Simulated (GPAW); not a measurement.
# Polarising 2H-MoTe2 monolayer with a field along the normal

The dipole of the cell at several fields, atoms fixed. What does the strongest field give, and what length does the slope stand for?

**Method.** GPAW 26.7.0, plane waves (400 eV), PAW setups, PBE, 9×9 mesh, a dipole layer in the vacuum; geometry relaxed without an applied field with GPAW. The cell's area is 10.89 Å², and e/ε0 = 180.95 V Å.

What came out, but for one run:

```
field (V/Å)  dipole (e Å)
       −0.2       −0.0758
       −0.1       −0.0379
      −0.05       −0.0189
       0.05        0.0189
        0.1        0.0379
        0.2        0.0758
        0.3             ?
```

Q: What is the dipole at 0.3 V/Å?

**Working.** A line through the 6 points has the slope α = 0.379 e Å per V/Å and the intercept p₀ = 0.0000 e Å (r.m.s. residual 2.8e−05). At 0.3 V/Å it gives p = 0.0000 + 0.379 × 0.3 = 0.1137 e Å; the run gives 0.1137 e Å, so the response stays linear to 0.0 % of the induced part. Dividing by ε0 and the area: α/(ε0 A) = 0.379 × 180.95 / 10.89 = 6.29 Å, against 3.61 Å between the outer nuclei. For a gapped layer this length is t(1 − 1/ε), so it fixes ε only once a thickness t is chosen.

**Limits.** This is the electronic response alone; ions that move would add to it in polar layers. No run was spin-polarised, so magnetic states weren't tested. Spin-orbit coupling is left out, which matters for the heavier atoms here.

Wall times in the study that this comes from, which may hold more runs than are used here (GPAW, PBE, Te2Mo, 3 atoms, k-mesh 9×9), all on 1 thread of Arm Neoverse V2, shared host:

| run | cutoff | runs | wall time |
| --- | --- | --- | --- |
| relaxation | 600 eV | 1 | 3.8 min |
| whole script | 400 eV | 8 | 19 to 67 s each |

[Logs are printed without paths, hosts, clocks, repeated set-up lines and the standing remarks that a program may print on its own settings, such as how far it seeks lower states.]
